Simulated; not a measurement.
# Se (171 atoms): melt and quench, part 3 of 6

What local order forms when Se (171 atoms) is quenched by DFT dynamics?

Kohn-Sham DFT, PBE+D3(BJ), PAW (set soft_2, large core), plane waves.

The cell: 171 Se. Sampling is at Γ alone, for a cell whose shortest periodic width is 17 Å.

So far, density (g/cm³): step 5 (local order late in the run) 4.30.

## 6. Quench from 1200 to 300 K

The set temperature is lowered linearly, to freeze the liquid.

Input file input.yaml:

```yaml
crystal:
  lattice:
    - [17.3426, 0.0, 0.0]
    - [0.0, 17.3426, 0.0]
    - [0.0, 0.0, 17.3426]
  atoms:
    - { symbol: Se, position: [0.04427, 0.73185, 0.28435] }
    - { symbol: Se, position: [0.02072, 0.57242, 0.35996] }
    - { symbol: Se, position: [0.49623, 0.36898, 0.58161] }
    - { symbol: Se, position: [0.83408, 0.81379, 0.89683] }
    - { symbol: Se, position: [0.45777, 0.65088, 0.28779] }
    - { symbol: Se, position: [0.45784, 0.88478, 0.03048] }
    - { symbol: Se, position: [0.01707, 0.2875, 0.78605] }
    - { symbol: Se, position: [0.88692, 0.82219, 0.76454] }
    - { symbol: Se, position: [0.32669, 0.3929, 0.30506] }
    - { symbol: Se, position: [0.61804, 0.78577, 0.00297] }
    - { symbol: Se, position: [0.9436, 0.72638, 0.91349] }
    - { symbol: Se, position: [0.84733, 0.55437, 0.19608] }
    - { symbol: Se, position: [0.80003, 0.22883, 0.30603] }
    - { symbol: Se, position: [0.72478, 0.04096, 0.22986] }
    - { symbol: Se, position: [0.29291, 0.53097, 0.02994] }
    - { symbol: Se, position: [0.50782, 0.42904, 0.36508] }
    - { symbol: Se, position: [0.85161, 0.20056, 0.95763] }
    - { symbol: Se, position: [0.56504, 0.33948, 0.12168] }
    - { symbol: Se, position: [0.65581, 0.26862, 0.29017] }
    - { symbol: Se, position: [0.02702, 0.43917, 0.9884] }
    - { symbol: Se, position: [0.35377, 0.10501, 0.9496] }
    - { symbol: Se, position: [0.93774, 0.13906, 0.17644] }
    - { symbol: Se, position: [0.14844, 0.76402, 0.62543] }
    - { symbol: Se, position: [0.34418, 0.14249, 0.21291] }
    - { symbol: Se, position: [0.20032, 0.55719, 0.5884] }
    - { symbol: Se, position: [0.74443, 0.3257, 0.57654] }
    - { symbol: Se, position: [0.64279, 0.55182, 0.62089] }
    - { symbol: Se, position: [0.48836, 0.80181, 0.77959] }
    - { symbol: Se, position: [0.13635, 0.79901, 0.37911] }
    - { symbol: Se, position: [0.64527, 0.23932, 0.58832] }
    - { symbol: Se, position: [0.37011, 0.79396, 0.29102] }
    - { symbol: Se, position: [0.81211, 0.0709, 0.52964] }
    [... 133 atom lines left out ...]
    - { symbol: Se, position: [0.98453, 0.07439, 0.77894] }
    - { symbol: Se, position: [0.1563, 0.12103, 0.72808] }
    - { symbol: Se, position: [0.24014, 0.79861, 0.53209] }
    - { symbol: Se, position: [0.10211, 0.57384, 0.06556] }
    - { symbol: Se, position: [0.31366, 0.44197, 0.85083] }
    - { symbol: Se, position: [0.53548, 0.49795, 0.57186] }
kpoints:
  mp_grid: { grid: [1, 1, 1] }
hamiltonian:
  xc: pbe
  pseudopotentials: { kind: paw, core: large }
  dispersion: d3bj
scf:
  occupations: { method: fermi_dirac, width: 0.103 }
output:
  forces: true
md:
  timestep: 3
  n_steps: 560
  ensemble: nvt_langevin
  temperature: 1200
  initial_velocities: maxwell_boltzmann
  seed: 1068
  temperature_schedule: [{ n_steps: 560, end_temperature: 300.0 }]
```

Started as:

```sh
> dft run input.yaml --threads 32 --pin off --max-ram 92160MiB --backend cuda --events-out ev --progress --plain --runs-dir out --max-vram 78GiB
```

Numbers of over 12 decimals in the logs are rounded to 6 here.

What it wrote:

```text
[...]
Crystal: 171 atoms, lattice volume = 5216.061 Å³
Basis set: ecut = 420 eV, 101673 PW (Γ), exchange–correlation on 240×240×240 points (8 copies of the dense FFT grid, shifted against one another)
Bands: 685, of which v1, the nominal top of the filled ones, is band 513 counted from 1 (512 counted from 0)
Symmetry: 1 space group operations
k-points: 1
[...]
SCF iter   1: F=—  HF=-440872.496846 eV  |F-HF|=—  |Δ(HF+E_count)|=         —  Δρ=2.40e-2  dr2=4.39e1  ethr=3.10e-3  ⟨swp⟩=7.0  Hψ=3874  notcnv=0  defer=14
[...]
SCF iter   2: F=—  HF=-440866.405629 eV  |F-HF|=—  |Δ(HF+E_count)|=    6.09e0  Δρ=9.15e-3  dr2=1.14e1  ethr=3.10e-3  ⟨swp⟩=4.0  Hψ=1546  notcnv=0  defer=22
[...]
SCF iter  12: F=-440864.573764 eV  HF=-440864.573764 eV  |F-HF|=1.63e-8  |Δ(HF+E_count)|=   1.09e-8  Δρ=3.97e-7  dr2=2.17e-8  ethr=9.75e-12  ⟨swp⟩=5.0  Hψ=2283  notcnv=0
SCF 1 converged in 12 iterations: F = -440864.573764 eV  dr2 = 2.17e-8
[...]
md step     0: t =     0.00 fs  T =  1193.0 K (target 1200.0 K)  F+E_penalty+E_count = -440864.57376382 eV  E_kin = 26.369040 eV  (12 SCF iters)
[... from here on, the SCF cycles and remarks between the steps are left out ...]
md step     1: t =     3.00 fs  T =  1203.1 K (target 1199.2 K)  F+E_penalty+E_count = -440864.46184948 eV  E_kin = 26.592253 eV  (8 SCF iters)
md step     6: t =    18.00 fs  T =  1212.0 K (target 1191.2 K)  F+E_penalty+E_count = -440864.12373845 eV  E_kin = 26.789916 eV  (6 SCF iters)
md step    48: t =   144.00 fs  T =  1145.4 K (target 1123.7 K)  F+E_penalty+E_count = -440867.00940578 eV  E_kin = 25.318029 eV  (6 SCF iters)
md step    90: t =   270.00 fs  T =  1117.3 K (target 1056.2 K)  F+E_penalty+E_count = -440866.36744953 eV  E_kin = 24.696259 eV  (8 SCF iters)
md step   132: t =   396.00 fs  T =   938.1 K (target 988.7 K)  F+E_penalty+E_count = -440868.43843417 eV  E_kin = 20.734638 eV  (6 SCF iters)
md step   174: t =   522.00 fs  T =  1044.3 K (target 921.2 K)  F+E_penalty+E_count = -440871.19864733 eV  E_kin = 23.083225 eV  (7 SCF iters)
md step   216: t =   648.00 fs  T =   941.8 K (target 853.7 K)  F+E_penalty+E_count = -440874.29722007 eV  E_kin = 20.816113 eV  (6 SCF iters)
md step   258: t =   774.00 fs  T =   814.2 K (target 786.2 K)  F+E_penalty+E_count = -440875.20002509 eV  E_kin = 17.996579 eV  (6 SCF iters)
md step   300: t =   900.00 fs  T =   807.9 K (target 718.7 K)  F+E_penalty+E_count = -440877.74135182 eV  E_kin = 17.857445 eV  (9 SCF iters)
md step   342: t =  1026.00 fs  T =   806.6 K (target 651.2 K)  F+E_penalty+E_count = -440878.90873371 eV  E_kin = 17.827765 eV  (6 SCF iters)
md step   384: t =  1152.00 fs  T =   673.7 K (target 583.7 K)  F+E_penalty+E_count = -440880.94150305 eV  E_kin = 14.890352 eV  (7 SCF iters)
md step   426: t =  1278.00 fs  T =   567.8 K (target 516.2 K)  F+E_penalty+E_count = -440884.02009997 eV  E_kin = 12.549286 eV  (6 SCF iters)
md step   456: t =  1368.00 fs  T =   510.6 K (target 467.9 K)  F+E_penalty+E_count = -440886.07298025 eV  E_kin = 11.285494 eV  (7 SCF iters)
md step   462: t =  1386.00 fs  T =   512.0 K (target 458.3 K)  F+E_penalty+E_count = -440886.43671568 eV  E_kin = 11.316262 eV  (6 SCF iters)
md step   468: t =  1404.00 fs  T =   466.3 K (target 448.7 K)  F+E_penalty+E_count = -440886.51309668 eV  E_kin = 10.306251 eV  (7 SCF iters)
md step   474: t =  1422.00 fs  T =   557.2 K (target 439.0 K)  F+E_penalty+E_count = -440887.20624558 eV  E_kin = 12.315248 eV  (7 SCF iters)
md step   480: t =  1440.00 fs  T =   513.6 K (target 429.4 K)  F+E_penalty+E_count = -440887.64999427 eV  E_kin = 11.353203 eV  (9 SCF iters)
md step   486: t =  1458.00 fs  T =   489.0 K (target 419.7 K)  F+E_penalty+E_count = -440887.87385929 eV  E_kin = 10.809198 eV  (7 SCF iters)
md step   492: t =  1476.00 fs  T =   483.8 K (target 410.1 K)  F+E_penalty+E_count = -440887.97674094 eV  E_kin = 10.693927 eV  (7 SCF iters)
md step   498: t =  1494.00 fs  T =   466.4 K (target 400.4 K)  F+E_penalty+E_count = -440888.15099773 eV  E_kin = 10.309614 eV  (7 SCF iters)
md step   504: t =  1512.00 fs  T =   466.3 K (target 390.8 K)  F+E_penalty+E_count = -440888.52674262 eV  E_kin = 10.306825 eV  (8 SCF iters)
md step   510: t =  1530.00 fs  T =   456.6 K (target 381.2 K)  F+E_penalty+E_count = -440888.85291044 eV  E_kin = 10.091672 eV  (10 SCF iters)
md step   516: t =  1548.00 fs  T =   433.2 K (target 371.5 K)  F+E_penalty+E_count = -440889.48076570 eV  E_kin = 9.575308 eV  (7 SCF iters)
md step   522: t =  1566.00 fs  T =   433.8 K (target 361.9 K)  F+E_penalty+E_count = -440889.83936029 eV  E_kin = 9.588492 eV  (7 SCF iters)
md step   528: t =  1584.00 fs  T =   423.4 K (target 352.2 K)  F+E_penalty+E_count = -440890.45055671 eV  E_kin = 9.357967 eV  (7 SCF iters)
md step   534: t =  1602.00 fs  T =   417.5 K (target 342.6 K)  F+E_penalty+E_count = -440891.06619852 eV  E_kin = 9.227200 eV  (7 SCF iters)
md step   540: t =  1620.00 fs  T =   428.0 K (target 332.9 K)  F+E_penalty+E_count = -440891.56622007 eV  E_kin = 9.460263 eV  (10 SCF iters)
md step   546: t =  1638.00 fs  T =   378.8 K (target 323.3 K)  F+E_penalty+E_count = -440891.57164660 eV  E_kin = 8.372353 eV  (7 SCF iters)
md step   552: t =  1656.00 fs  T =   394.6 K (target 313.7 K)  F+E_penalty+E_count = -440891.84491910 eV  E_kin = 8.722258 eV  (7 SCF iters)
md step   558: t =  1674.00 fs  T =   361.5 K (target 304.0 K)  F+E_penalty+E_count = -440891.71479310 eV  E_kin = 7.990604 eV  (7 SCF iters)
md step   559: t =  1677.00 fs  T =   348.7 K (target 302.4 K)  F+E_penalty+E_count = -440891.66562259 eV  E_kin = 7.706463 eV  (7 SCF iters)
md step   560: t =  1680.00 fs  T =   341.6 K (target 300.8 K)  F+E_penalty+E_count = -440891.62295889 eV  E_kin = 7.551115 eV  (10 SCF iters)
SCF converged after 10 iterations
Free energy (F): -440891.622959 eV
[...]
Internal energy: -440889.972736 eV  (E = F + TS)
E sigma→0 (E₀):  -440890.797847 eV
Entropy (-TS):   -1.650223 eV (-9.650 meV/atom)
Fermi energy:    3.926202 eV
[...]
--- Forces (eV/Å), atoms counted from 1 ---
[... 171 lines of forces left out ...]
  max |Σ_I F_I| component: 1.75e-5 eV/Å
--- MD trajectory: 560 steps, t = 0.0 → 1680.0 fs ---
[...]
```

Wall time 16 min (1 × NVIDIA GB200 with 32 threads of Arm Neoverse V2, shared host); peak memory 1.7 GiB.

That memory is the host's.

The trajectory, sampled:

```csv
time (fs),T (K),potential (meV/atom)
0.0,1193,0.0
108.0,1218,-19.2
234.0,1178,-17.6
342.0,1001,-16.5
450.0,1019,-32.6
576.0,939,-41.0
684.0,879,-56.5
792.0,819,-63.3
918.0,782,-78.5
1026.0,807,-83.8
1119.0,712,-95.6
1242.0,615,-110.6
1350.0,491,-124.4
1458.0,489,-136.3
1584.0,423,-151.3
1680.0,342,-158.2
```

Mean square displacement at the end: Se 2.3 Å².

Potential energy along the quench, in blocks of steps:

```csv
from (ps),to (ps),mean T (K),"potential energy (meV/atom, from the first step)"
0.00,0.11,1188,-8.8
0.13,0.23,1208,-11.7
0.25,0.36,1061,-13.4
0.38,0.49,995,-27.2
0.50,0.61,973,-40.7
0.63,0.74,919,-58.4
0.76,0.86,837,-64.4
0.88,0.99,789,-81.1
1.01,1.12,762,-86.8
1.12,1.22,636,-97.7
1.24,1.35,561,-118.9
1.37,1.48,505,-131.8
1.49,1.58,447,-144.1
1.60,1.68,387,-157.8
```

The set temperature runs from 1200 K to 300 K at 536 K/ps. The potential energy falls by 149 meV/atom from the first block (1188 K) to the last (387 K); harmonic vibrations alone would give 103 meV/atom, and the rest comes from structural change and anharmonicity.

[end of part 3 of 6]

[Logs are printed without paths, hosts, clocks, repeated set-up lines and the standing remarks that a program may print on its own settings, such as how far it seeks lower states.]

[Hosts, paths, dates, database ids (printed as entryN), source tags and the programs' standing remarks are cut or masked in the printed files.]
